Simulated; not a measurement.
# Supercells of Σ13 (111) twist boundary in Li2S (234 atoms): plane waves and support functions

Wanted: cost and convergence against size for Σ13 (111) twist boundary in Li2S (234 atoms).

Main program and level: unnamed code; Kohn-Sham DFT, PBE, PAW (set soft_2), plane waves.

## (1) Set-up

The cell holds 234 atoms: 78 S and 156 Li. Cell: a = 14.558 Å, b = 14.558 Å, c = 21.360 Å, α = 90.0°, β = 90.0°, γ = 120.0°. It derives from Li2S (fluorite-type). Antifluorite-type Li2S (a = 5.71 Å); two grains turned against each other by 27.80 deg about [111]; 1 x 1 coincidence cells, 1 lattice periods a grain, two boundaries a cell, upper grain shifted by [0, 0] of the boundary cell and opened by 0.79 Å, no atom removed; not relaxed, displaced by a Gaussian of 0.02 Å. Regions: lower grain, 117 atoms (39 S and 78 Li); upper grain, 117 atoms (39 S and 78 Li).

What the set-up can't give: The host structure and its lattice constant were typed by rule, without a check against the phase diagram.

## (2) Plane waves, typed cell on a dense mesh

The typed cell on a k-mesh is the yardstick: it samples like Γ on the cell repeated as often as the mesh has points along each axis. Its own convergence isn't tested.

input.yaml

```yaml
crystal:
  lattice:
    - [14.5577, 0.0, 0.0]
    - [-7.27885, 12.60734, 0.0]
    - [0.0, 0.0, 21.36002]
  atoms:
    - { symbol: S, position: [0.9242, 0.69435, 0.00138] }
    - { symbol: Li, position: [0.92399, 0.69264, 0.11629] }
    - { symbol: Li, position: [0.92287, 0.69404, 0.34767] }
    - { symbol: S, position: [0.84864, 0.3862, 0.00037] }
    - { symbol: Li, position: [0.84285, 0.38228, 0.11676] }
    - { symbol: Li, position: [0.84811, 0.38406, 0.34678] }
    - { symbol: S, position: [0.97553, 0.56149, 0.15332] }
    - { symbol: Li, position: [0.97515, 0.5632, 0.26889] }
    - { symbol: Li, position: [0.97404, 0.56287, 0.03798] }
    - { symbol: S, position: [0.76838, 0.07668, 0.99922] }
    - { symbol: Li, position: [0.77205, 0.07864, 0.11513] }
    - { symbol: Li, position: [0.77081, 0.07836, 0.34818] }
    - { symbol: S, position: [0.89762, 0.25833, 0.15593] }
    - { symbol: Li, position: [0.89748, 0.25816, 0.26905] }
    - { symbol: Li, position: [0.89584, 0.25769, 0.03785] }
    - { symbol: S, position: [0.95, 0.12729, 0.3077] }
    - { symbol: Li, position: [0.94579, 0.12393, 0.42434] }
    - { symbol: Li, position: [0.94908, 0.12941, 0.19344] }
    - { symbol: S, position: [0.69066, 0.76823, 0.99939] }
    - { symbol: Li, position: [0.69427, 0.76999, 0.11466] }
    - { symbol: Li, position: [0.69202, 0.76872, 0.34724] }
    - { symbol: S, position: [0.81883, 0.94881, 0.15499] }
    - { symbol: Li, position: [0.81902, 0.94695, 0.27188] }
    - { symbol: Li, position: [0.81612, 0.94468, 0.04144] }
    - { symbol: S, position: [0.61607, 0.46331, 0.00061] }
    - { symbol: Li, position: [0.61421, 0.46103, 0.11672] }
    - { symbol: Li, position: [0.61425, 0.46144, 0.3467] }
    - { symbol: S, position: [0.74507, 0.64, 0.15343] }
    - { symbol: Li, position: [0.74554, 0.64381, 0.26897] }
    - { symbol: Li, position: [0.74148, 0.63892, 0.03708] }
    - { symbol: S, position: [0.87237, 0.82304, 0.30767] }
    - { symbol: Li, position: [0.87157, 0.81874, 0.42098] }
    [... 196 atom lines left out ...]
    - { symbol: S, position: [0.10258, 0.35647, 0.80853] }
    - { symbol: Li, position: [0.103, 0.3585, 0.92477] }
    - { symbol: Li, position: [0.10135, 0.35745, 0.69335] }
    - { symbol: S, position: [0.18115, 0.12918, 0.80956] }
    - { symbol: Li, position: [0.18214, 0.13043, 0.92487] }
    - { symbol: Li, position: [0.17875, 0.12686, 0.69365] }
kpoints:
  mp_grid: { grid: [3, 3, 2] }
hamiltonian:
  xc: pbe
scf:
  occupations: { method: fermi_dirac, width: 0.025 }
output:
  forces: true
  stress: true
  populations: true
  dos:
    method: { smearing: { sigma: 0.1 } }
    de: 0.1
    projected: { site_lists: { Li: [Li], S: [S] } }
  eigenvalues: true
```

The run is started by

```console
$ dft run input.yaml --threads 5 --pin off --max-ram 76800MiB --backend cuda --events-out ev --progress --plain --runs-dir out
```

Numbers of over 12 decimals in the logs are rounded to 6 here.

Output:

```text
Engine: dft, x86_64-unknown-linux-gnu
Pseudopotentials: kind: paw
Pseudopotential: S, paw, valence charge 6, recommended cutoff 420 eV (normal), S.paw
Pseudopotential: Li, paw, valence charge 3, recommended cutoff 420 eV (normal), Li.paw
Functional definition: PBE
  parameter kappa = 0.804
  parameter beta = 0.066725
  exchange = pbe_x(kappa = kappa, mu = beta*pi^2/3)
  correlation = pbe_c(beta = beta)
GPU FFT provider: cuFFT
GPU libraries: cuBLAS 13.8.2, cuFFT 12.4.0, cuSOLVER 12.3.4
Crystal: 234 atoms, lattice volume = 3920.287 Å³
Basis set: ecut = 420 eV, 76637 PW (Γ), exchange–correlation on 200×200×288 points (8 copies of the dense FFT grid, shifted against one another)
Bands: 702, of which v1, the nominal top of the filled ones, is band 468 counted from 1 (467 counted from 0)
Symmetry: 1 space group operations
Space group: P1 (ITA 1), of the structure as read, at distance tolerance 1.6e-4 Å
k-points: 10 of 18 (time reversal used)
Non-local potential: S, projectors of the file, l = 0: 2, l = 1: 2, l = 2: 2
Non-local potential: Li, projectors of the file, l = 0: 3, l = 1: 2, l = 2: 1
PAW form: soft (Blöchl's): semilocal exchange-correlation on the pseudo side does not see the compensation charge
PAW one-centre angular grid: S, 110 points (default); XC on 64 Gauss nodes
PAW one-centre angular grid: Li, 110 points (default); XC on 64 Gauss nodes
Initial density: superposition of atomic densities (neutral atoms: chi_scale 0, normalization atom), corrected by the library's trained network
Initial wavefunctions: pseudopotential atomic-orbital guess
GPU buffer pool allocated for 1440000 grid points (all kernels)
GPU transforms: local potential and band sums: pruned to the plane-wave sphere, on 100×100×144
Functional: x = pbe(κ = 0.804, μ = 0.219515), c = pbe(β = 0.066725)
SCF iter   1: F=—  HF=-102569.590596 eV  |F-HF|=—  |Δ(HF+E_count)|=         —  Δρ=1.20e-3  dr2=2.31e-1  ethr=1.77e-3  ⟨swp⟩=7.0  Hψ=30148  notcnv=0  defer=1761
preconditioner: auto → Resta (q_TF=auto, 2.149 Å⁻¹)  ε∞=3.3  [insulator: Δε(μ)=1.959 eV  Ē_g=9.745 eV  σ=0.025 eV  W_gap=1.00  n_scr=650 (ndim 8)  ℏωp=14.8 eV  f_vac=0.001  D(μ)=0.00/eV (n_scr^D=0)  ε∞_Penn≈3.3]
SCF iter   2: F=—  HF=-102569.553594 eV  |F-HF|=—  |Δ(HF+E_count)|=   3.70e-2  Δρ=5.67e-4  dr2=4.58e-2  ethr=2.46e-5  ⟨swp⟩=2.0  Hψ=8729  notcnv=0  defer=2191
SCF iter   3: F=—  HF=-102569.550924 eV  |F-HF|=—  |Δ(HF+E_count)|=   2.67e-3  Δρ=1.87e-4  dr2=6.68e-3  ethr=4.89e-6  ⟨swp⟩=2.0  Hψ=7188  notcnv=0  defer=2191
SCF iter   4: F=—  HF=-102569.551357 eV  |F-HF|=—  |Δ(HF+E_count)|=   4.33e-4  Δρ=5.42e-5  dr2=3.34e-4  ethr=7.13e-7  ⟨swp⟩=2.0  Hψ=7234  notcnv=0  defer=2191
SCF iter   5: F=—  HF=-102569.549264 eV  |F-HF|=—  |Δ(HF+E_count)|=   2.09e-3  Δρ=1.57e-5  dr2=2.23e-5  ethr=3.57e-8  ⟨swp⟩=2.0  Hψ=7388  notcnv=0  defer=2191
SCF iter   6: F=—  HF=-102569.552834 eV  |F-HF|=—  |Δ(HF+E_count)|=   3.57e-3  Δρ=6.54e-6  dr2=2.40e-6  ethr=2.38e-9  ⟨swp⟩=2.0  Hψ=11201  notcnv=0  defer=2216
SCF iter   7: F=—  HF=-102569.552836 eV  |F-HF|=—  |Δ(HF+E_count)|=   1.73e-6  Δρ=1.88e-6  dr2=2.89e-7  ethr=2.57e-10  ⟨swp⟩=2.0  Hψ=7609  notcnv=0  defer=2219
SCF iter   8: F=-102569.552836 eV  HF=-102569.552836 eV  |F-HF|=7.32e-9  |Δ(HF+E_count)|=   8.10e-8  Δρ=6.29e-7  dr2=1.52e-8  ethr=1.07e-11  ⟨swp⟩=15.6  Hψ=43787  notcnv=0
SCF 1 converged in 8 iterations: F = -102569.552836 eV  dr2 = 1.52e-8
  greatest PAW one-centre occupation: 1.000 electrons in one spin orbital (limit 2), on the Li atom at site 229 (counted from 0), in its partial waves of l = 0
SCF converged after 8 iterations
Free energy (F): -102569.552836 eV
Harris-Foulkes:  -102569.552836 eV  (|F-HF|=7.32e-9)
Internal energy: -102569.552836 eV  (E = F + TS)
E sigma→0 (E₀):  -102569.552836 eV
Fermi energy:    3.955428 eV
--- Per-component energies (eV) ---
  E_band       = -14385.577257
  E_kinetic    = 11866.995233
  E_local      = -31863.945286  (includes V_loc(G=0)·N_el)
  E_nonlocal   = -2965.461749
  E_hartree    = 10028.668086
  E_xc         = -9345.964036
  E_vxc        = -9103.171500  (∫ρ·V_xc dr)
  E_paw        = -50113.195513  (= ΣΔE_a)
  E_vpaw       = -2377.335786  (= ΣTr[D̂ρ^β])
  E_aug_tail   = 0.003689  (compensation charges beyond the density's cutoff)
  E_ewald      = -30176.653259
  E_smearing   = -0.000000  (= −TS)
  E_closure    = -0.000000  (closes the sum)
  Σ components = -102569.552836   (vs F -102569.552836, Δ=0.00e0)
--- Forces (eV/Å), atoms counted from 1 ---
  atom   1  S      0.13801965    -0.35174728    -0.78966126
  atom   2  Li     0.02803478    -0.07131017    -0.32621336
  atom   3  Li     0.07546567    -0.07664270    -0.20828383
  atom   4  S     -0.12896947     0.91546526     0.02321434
  atom   5  Li     0.07358109     0.11424527    -0.31416820
  atom   6  Li    -0.12381985     0.13531776    -0.05020380
  atom   7  S     -0.17511823     0.13971672     0.62103611
  atom   8  Li    -0.07090572     0.04759604    -0.22604355
  atom   9  Li    -0.07651816    -0.00910432    -0.08856680
  atom  10  S     -0.26199149     0.00265819    -0.64065904
  atom  11  Li    -0.09764123    -0.00434317    -0.25824257
  atom  12  Li     0.00841252    -0.01927143    -0.23316815
  atom  13  S     -0.02441279    -0.16305636     0.33622297
  atom  14  Li     0.00847404    -0.06685395    -0.15953822
[...]
atom 233  Li    -0.16295459    -0.34439774     0.82499624
  atom 234  Li     0.02160990     0.02422761    -0.32342747
  max |Σ_I F_I| component: 1.62e-5 eV/Å
--- Stress (GPa, compression-positive) ---
        0.366221       0.007165       0.095989
        0.007165       0.319466      -0.060515
        0.095990      -0.060514      -0.003049
  P = ⅓ Tr σ = 0.2275 GPa (2.275 kbar)
--- Band table (eV; the first three rows and the last of 10) ---
  k-point 0: bands = ["-44.0197", "-43.9142", "-43.9122", "-43.9073", [... 686 levels ...], "9.7035", "9.7295", "9.7517", "9.7565", "9.7610", "9.7701", "9.7894", "9.8014", "9.8223", "9.8541", "9.8619", "9.8744"]
[...]
--- Löwdin populations: 234 sites ---
  site symbol       q [e]
     0      S      7.1040
     1     Li      2.3539
     2     Li      2.3453
[...]
233     Li      2.3577
  spilling = 0.012505 (of n_electrons = 936.000000)
```

Wall time 35 s (1 × NVIDIA H100 80GB HBM3 with 5 threads of AMD EPYC 7R13 (Zen 3), shared host); peak memory 5.3 GiB.

That memory is the host's.

The program notes that it cut back its plan to fit the GPU's memory.

Numbers from this run:

```yaml
free_energy: -102569.5528 eV
free_energy_per_atom: -438.3314 eV/atom
scf_cycles: 8
pressure: 0.2275 GPa
r_m_s_force_component: 0.9387 eV/Å
longest_force: 7.492 eV/Å
fermi_energy: 3.955 eV
spacing_of_highest_filled_and_lowest_empty_level: 1.905 eV
spilling_of_the_projection: 0.01251
```

The r.m.s. force component of 0.94 eV/Å sets the scale for the differences below.

## (3) Plane waves, 234 atoms

The typed cell is solved at Γ alone, the coarsest sampling of the series.

input.yaml, the sections that differ from step 2:

```yaml
kpoints:
  mp_grid: { grid: [1, 1, 1] }
output:
  forces: true
# crystal, hamiltonian, scf: as in step 2
```

Wall time 3.2 s (1 × NVIDIA H100 80GB HBM3 with 5 threads); peak memory 1.4 GiB.

That memory is the host's; the program planned up to 9.8 GiB on the GPU.

It converged in 8 SCF cycles; the log is left out.

The energy lies 0.293 meV/atom above the dense-mesh reference.

## (4) Support functions, 234 atoms

The typed cell is solved at Γ alone, now in support functions.

This step: Kohn-Sham DFT, PBE, PAW (set soft_2), localised support functions (medium).

input.yaml: that of step 3 with these lines changed.

```diff
@@ -13,2 +13,5 @@
   occupations: { method: fermi_dirac, width: 0.025 }
+  eigensolver: { kind: { support_functions: { accuracy: medium } } }
+  mixing: { beta: 0.2 }
+  max_iter: 150
 output:
```

Wall time 5.8 s (1 × NVIDIA H100 80GB HBM3 with 5 threads); peak memory 1.4 GiB.

That memory is the host's; the program planned up to 5.6 GiB on the GPU.

The program notes that the band table was not solved further than the SCF left it, the forces don't sum to zero within tolerance and it switched symmetry off.

It converged in 18 SCF cycles; the log is left out.

The energy lies 0.0922 meV/atom above the dense-mesh reference, and 0.20 meV/atom below plane waves of the same size, an offset between the two bases that leaves the sampling error alike.

## (5) Plane waves, 936 atoms

The cell is repeated and solved at Γ in plane waves, whose cost grows towards the cube of the size.

This step: Kohn-Sham DFT, PBE, PAW (set soft_2), plane waves.

input.yaml, the sections that differ from step 4:

```yaml
crystal:
  lattice:
    - [14.5577, 0.0, 0.0]
    - [-7.27885, 12.60734, 0.0]
    - [0.0, 0.0, 21.36002]
  atoms:
    [... the 234 atom lines of step 2 ...]
  supercell: [2, 2, 1]
scf:
  occupations: { method: fermi_dirac, width: 0.025 }
# kpoints, hamiltonian, output: as in step 4
```

Run time: 27 s. Hardware: 1 × NVIDIA H100 80GB HBM3 with 5 threads; peak memory 3.3 GiB.

That memory is the host's; the program planned up to 67.5 GiB on the GPU.

The program repeats the typed cell 2×2×1 times, 936 atoms in all; totals in the log are those of the whole repeated cell, and force differences are taken after averaging over the copies of each atom.

It converged in 8 SCF cycles; the log is left out.

The energy lies 0.0216 meV/atom above the dense-mesh reference.

## (6) Support functions, 936 atoms

The repeated cell is solved at Γ in support functions.

This step: Kohn-Sham DFT, PBE, PAW (set soft_2), localised support functions (medium).

input.yaml: that of step 5 with these lines changed.

```diff
@@ -14,2 +14,5 @@
   occupations: { method: fermi_dirac, width: 0.025 }
+  eigensolver: { kind: { support_functions: { accuracy: medium } } }
+  mixing: { beta: 0.2 }
+  max_iter: 150
 output:
```

Wall time 20 s (1 × NVIDIA H100 80GB HBM3 with 5 threads); peak memory 3.4 GiB.

That memory is the host's; the program planned up to 16.7 GiB on the GPU.

The program repeats the typed cell 2×2×1 times, 936 atoms in all; totals in the log are those of the whole repeated cell, and force differences are taken after averaging over the copies of each atom.

It converged in 18 SCF cycles; the log is left out.

The energy lies 0.179 meV/atom below the dense-mesh reference, and 0.20 meV/atom below plane waves of the same size, an offset between the two bases that leaves the sampling error alike.

(Continued in part 2 of 2.)

[Logs are printed without paths, hosts, clocks, repeated set-up lines and the standing remarks that a program may print on its own settings, such as how far it seeks lower states.]

[Hosts, paths, dates, database ids (printed as entryN), source tags and the programs' standing remarks are cut or masked in the printed files.]
